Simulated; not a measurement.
# CaV2In2: relaxing a made-up structure, part 2 of 2

This structure for CaV2In2 is made up. Its elements were placed in a known structure type with a cell scaled to their sizes. What cell does the guess relax to, and how far off was it?

DFT, PBEsol, plane-wave PAW, files of the set soft_1, scalar-relativistic, ferromagnetic start, cell and ions relaxed at zero pressure; PAW set soft_1 (the session's first sound run).

So far: Set-up; Relaxation of the guess. The relaxed cell has a = 4.410, c = 10.944 Å (conventional setting).

**3. Bands of the relaxed cell**

With the geometry fixed, one more self-consistent run, with a narrower smearing and the mesh shown in its input, gives the bands, and its pressure, and its forces where symmetry allows any, show how far the geometry depends on these settings.

This step: DFT, PBEsol, plane-wave PAW, files of the set soft_1, scalar-relativistic, no spin, bands and density of states at the relaxed cell; PAW set soft_1.

input.yaml

```yaml
crystal:
  lattice:
    - [-2.205183806, 2.205183806, 5.4721253039]
    - [2.205183806, -2.205183806, 5.4721253039]
    - [2.205183806, 2.205183806, -5.4721253039]
  atoms:
    - { symbol: In, position: [0.25, 0.75, 0.5] }
    - { symbol: In, position: [0.75, 0.25, 0.5] }
    - { symbol: V, position: [0.579211844, 0.579211844, 0.0] }
    - { symbol: V, position: [0.420788156, 0.420788156, 0.0] }
    - { symbol: Ca, position: [0.0, 0.0, 0.0] }
kpoints:
  mp_grid: { grid: [10, 10, 10] }
  band_path:
    path:
      - [[0.0, 0.0, 0.0], [-0.5, 0.5, 0.0], [-0.5, 0.5, -0.08119841], [-0.29059921, 0.29059921, -0.29059921], [0.0, 0.0, 0.0], [0.5, 0.5, -0.5], [0.29059921, 0.70940079, -0.70940079], [0.0, 0.5, -0.5], [-0.25, 0.75, -0.25], [0.08119841, 0.91880159, -0.5], [0.5, 0.5, -0.5]]
      - [[-0.5, 0.5, 0.0], [-0.25, 0.75, -0.25]]
    npoints: 7
scf:
  occupations: { method: fermi_dirac, width: 0.03 }
  n_extra_bands: 9
hamiltonian:
  xc: pbesol
  pseudopotentials: { kind: paw, paw: { folder: soft_1 }, xc_functional: pbe }
output:
  forces: true
  stress: true
  write_bands: true
  dos: { projected: true }
  write_density: true
  write_potential: true
  elf: true
  volumetric_format: npy
```

Run with:

```sh
> dft run input.yaml --threads 4 --pin off --max-ram 8192MiB --backend cpu --events-out ev --progress --plain --runs-dir out
```

Numbers of over 12 decimals in the logs are rounded to 6 here.

The program printed:

```text
[...]
Crystal: 5 atoms, lattice volume = 106.440 Å³
Basis set: ecut = 420 eV, 2099 PW (Γ), exchange–correlation on 90×90×90 points (8 copies of the dense FFT grid, shifted against one another)
Bands: 40, of which v1, the nominal top of the filled ones, is band 31 counted from 1 (30 counted from 0)
Symmetry: 16 space group operations
[...]
k-points: 102 of 1000
[...]
SCF iter   1: F=—  HF=-18620.937942 eV  |F-HF|=—  |Δ(HF+E_count)|=         —  Δρ=1.19e-1  dr2=3.93e1  ethr=3.10e-3  ⟨swp⟩=7.8  Hψ=17740  notcnv=0  defer=1
[...]
SCF iter  10: F=-18614.350641 eV  HF=-18614.350641 eV  |F-HF|=9.83e-9  |Δ(HF+E_count)|=   2.60e-8  Δρ=2.90e-6  dr2=1.62e-8  ethr=1.61e-10  ⟨swp⟩=14.5  Hψ=27447  notcnv=0
SCF 1 converged in 10 iterations: F = -18614.350641 eV  dr2 = 1.62e-8
[...]
NSCF: frozen V_eff on 79 k-points
SCF converged after 10 iterations
Free energy (F): -18614.350641 eV
[...]
Internal energy: -18614.339601 eV  (E = F + TS)
E sigma→0 (E₀):  -18614.345121 eV
Entropy (-TS):   -0.011040 eV (-2.208 meV/atom)
Fermi energy:    10.903044 eV
[...]
--- Forces (eV/Å), atoms counted from 1 ---
  atom   1  In     0.00000000     0.00000000     0.00000000
  atom   2  In     0.00000000     0.00000000     0.00000000
  atom   3  V      0.00000000    -0.00000000    -0.02049482
  atom   4  V      0.00000000     0.00000000     0.02049482
  atom   5  Ca    -0.00000000     0.00000000     0.00000000
  max |Σ_I F_I| component: 1.39e-17 eV/Å
--- Stress (GPa, compression-positive) ---
       -0.028818       0.000000       0.000000
        0.000000      -0.028818       0.000000
        0.000000      -0.000000       0.041967
  P = ⅓ Tr σ = -0.0052 GPa (-0.052 kbar)
--- Band table (eV; the first three rows and the last of 102) ---
  k-point 0: bands = [... 27 lower, 9.4140, 9.6531, 9.9425, 9.9425, 10.5231, 11.9339, 12.8990, 14.2605, ... 5 higher]
  k-point 1: bands = [... 27 lower, 9.4252, 9.4277, 9.6883, 10.5371, 11.2250, 12.0273, 12.8661, 14.0186, ... 5 higher]
  k-point 2: bands = [... 27 lower, 9.4198, 9.4405, 9.5186, 10.4839, 12.2709, 12.3331, 12.7792, 12.9138, ... 5 higher]
  k-point 101: bands = [... 27 lower, 10.2453, 10.5151, 11.1753, 11.1753, 11.7603, 12.8748, 12.8854, 12.8906, ... 5 higher]
```

The job ended after 7.7 s (4 threads of Intel Xeon Platinum 8488C (Sapphire Rapids), shared host; peak memory 0.75 GiB).

Numbers from this step:

```
free energy             : -18614.3506 eV
energy at zero smearing : -18614.3451 eV
smearing term TS        : 0.01104 eV
Fermi energy            : 10.90 eV
pressure                : -0.005223 GPa
```

bands.tsv at the labelled points (eV, zero at the Fermi level; the bands that come nearest the Fermi level along the path):

```
point  band 29  band 30  band 31  band 32  band 33  band 34  band 35  band 36
    Γ    -1.25    -0.96    -0.96    -0.38     1.03     2.00     3.36     3.39
    X    -1.28    -0.77    -0.64    -0.33     0.36     1.75     1.83     2.14
    Y    -1.54    -0.82    -0.28    -0.26     0.36     1.83     1.95     2.17
    S    -0.29    -0.29    -0.10     0.93     1.36     2.00     2.38     2.63
    Γ    -1.25    -0.96    -0.96    -0.38     1.03     2.00     3.36     3.39
    Z    -0.39     0.27     0.27     0.86     1.97     1.98     1.99     2.83
   S1    -0.29    -0.29    -0.10     0.93     1.36     2.00     2.38     2.63
    N    -0.45    -0.34     0.21     0.79     1.26     1.62     2.17     2.47
    P    -1.28    -0.57    -0.57    -0.38     0.36     1.14     2.14     2.61
   Y1    -1.54    -0.82    -0.28    -0.26     0.36     1.83     1.95     2.17
    Z    -0.39     0.27     0.27     0.86     1.97     1.98     1.99     2.83
    X    -1.28    -0.77    -0.64    -0.33     0.36     1.75     1.83     2.14
    P    -1.28    -0.57    -0.57    -0.38     0.36     1.14     2.14     2.61
```

States per cell as run, both spins, in windows of 1 eV, from dos.tsv (zero at the Fermi level):

| from | to | total |
| --- | --- | --- |
| -8 | -7 | 0.76 |
| -7 | -6 | 0.84 |
| -6 | -5 | 0.90 |
| -5 | -4 | 1.01 |
| -4 | -3 | 0.91 |
| -3 | -2 | 2.38 |
| -2 | -1 | 5.82 |
| -1 | 0 | 5.27 |
| 0 | 1 | 2.69 |
| 1 | 2 | 3.36 |
| 2 | 3 | 3.91 |

Below -8 eV lie 44.0 more states.

ELF in the ab plane of the cell as run, not the conventional one, at fractional z = 0.000, with atoms of V and Ca within 0.2 Å of it. It is the smooth field of the valence electrons, not physical close to the nuclei.

Ten even steps from '0' (0.04) to '9' (0.84), each cell a mean:
```
99920244333320179
99830244433210017
46510222233210001
00002321111211000
11124532442111112
33323434786312223
44311233687621333
34312553378841333
33422687436741243
33321588733421244
33221268853332244
22221125652453222
01111111221342000
00001222211220132
62001223433310589
98201233344310699
99600233334310499
```
Columns run along a (6.3 Å), rows up along b (6.3 Å). Atoms in or near the plane, at fractional coordinates: V at (0.58, 0.58), V at (0.42, 0.42), Ca at (0.00, 0.00).

Electrostatic potential energy in the ab plane of the cell as run, not the conventional one, at fractional z = 0.000, with atoms of V and Ca within 0.2 Å of it. With pseudopotentials it is smooth inside the atoms' cores, unlike the true potential.

Values in eV, 9 rows by 16 columns, each cell a mean:
```
-32 -32 -12   6  11  13  13  12  12  12  13  13  13   9  -1 -21
  2  -1   2   8  11  12  11  10  10  11  13  14  14  13  11   8
 13  12  11  11  11  10   4 -14 -19 -12   1  11  13  14  13  13
 12  13  12  10   3  -4  -6 -20 -28 -25 -26 -10   9  12  12  12
 11  12  12   9  -9 -28 -27 -27 -27 -24 -26 -20   3  11  12  12
 13  12  13  12   7 -13 -25 -26 -28  -9   3   5   9  12  13  13
 12  13  14  14  13  11   3  -7  -9   0   9  11  11  10  10  11
 -2   7  11  13  14  13  12  12  11  12  12  12   9   2  -8 -10
-33 -21   1  10  13  13  12  11  11  12  13  13  10   0 -26 -35
```
Columns run along a (6.3 Å; values clipped at the 3rd and 97th percentile), rows up along b (6.3 Å). Atoms in or near the plane, at fractional coordinates: V at (0.58, 0.58), V at (0.42, 0.42), Ca at (0.00, 0.00).

Valence density in the ab plane of the cell as run, not the conventional one, at fractional z = 0.000, with atoms of V and Ca within 0.2 Å of it. It is the smooth field of the valence electrons, not physical close to the nuclei.

Ten steps, logarithmic in the rise over the least value, from '_' (0 e/Å³) to '@' (16 e/Å³), each cell a mean:
```
####++::______........______..==**
****==::________....__________..==
::----..______......____________..
__....______....::....____________
________......--==++--..__________
________....::==##%%##==..________
______....::--==##@@@@##--..____..
........::++**++**%%@@%%++........
........--**%%%%****####==::......
........::**@@@@%%++====--....__..
________..--##@@%%**--::....______
__________..--****++::....________
____________..::--::......________
______________........______..::::
--..__________......______..--==++
**==..________......______..--**##
%%**--________......________::**##
```
Columns run along a (6.3 Å), rows up along b (6.3 Å). Atoms in or near the plane, at fractional coordinates: V at (0.58, 0.58), V at (0.42, 0.42), Ca at (0.00, 0.00).

**4. What came out**

| Item | Value |
| --- | --- |
| space group, relaxed | I4/mmm |
| conventional cell | a = 4.410, b = 4.410, c = 10.944 Å; α = 90.0°, β = 90.0°, γ = 90.0° |
| volume per atom | 21.29 Å³ (guess 20.25) |
| total moment | 0.00 μB in the cell of 5 atoms |

CaV2In2 relaxes to I4/mmm with a = 4.410, b = 4.410 and c = 10.944 Å. The guessed volume was 5 % too small. The space group I4/mmm was held in the relaxation, so the end point is a stationary structure within it and may be a saddle against distortions or other arrangements. The moments died out from this one start and weren't seeded again at the relaxed cell. Bands cross the Fermi level, so it is a metal or semimetal at this level. On the 10×10×10 mesh with the narrower smearing (relaxed on 9×9×9) the largest force component is 0.020 eV/Å and the largest stress component is 0.042 GPa, against the relaxation's thresholds of 0.015 eV/Å and 0.05 GPa. The cutoff wasn't tested. A vector of the cell changed its length by 10 %, more than the volume shows. No dispersion term is used, so weakly bound directions may come out too long. Nothing here tests whether the compound is stable against decomposition.

[Logs are printed without paths, hosts, clocks, repeated set-up lines and the standing remarks that a program may print on its own settings, such as how far it seeks lower states.]

[Hosts, paths, dates, database ids (printed as entryN), source tags and the programs' standing remarks are cut or masked in the printed files.]
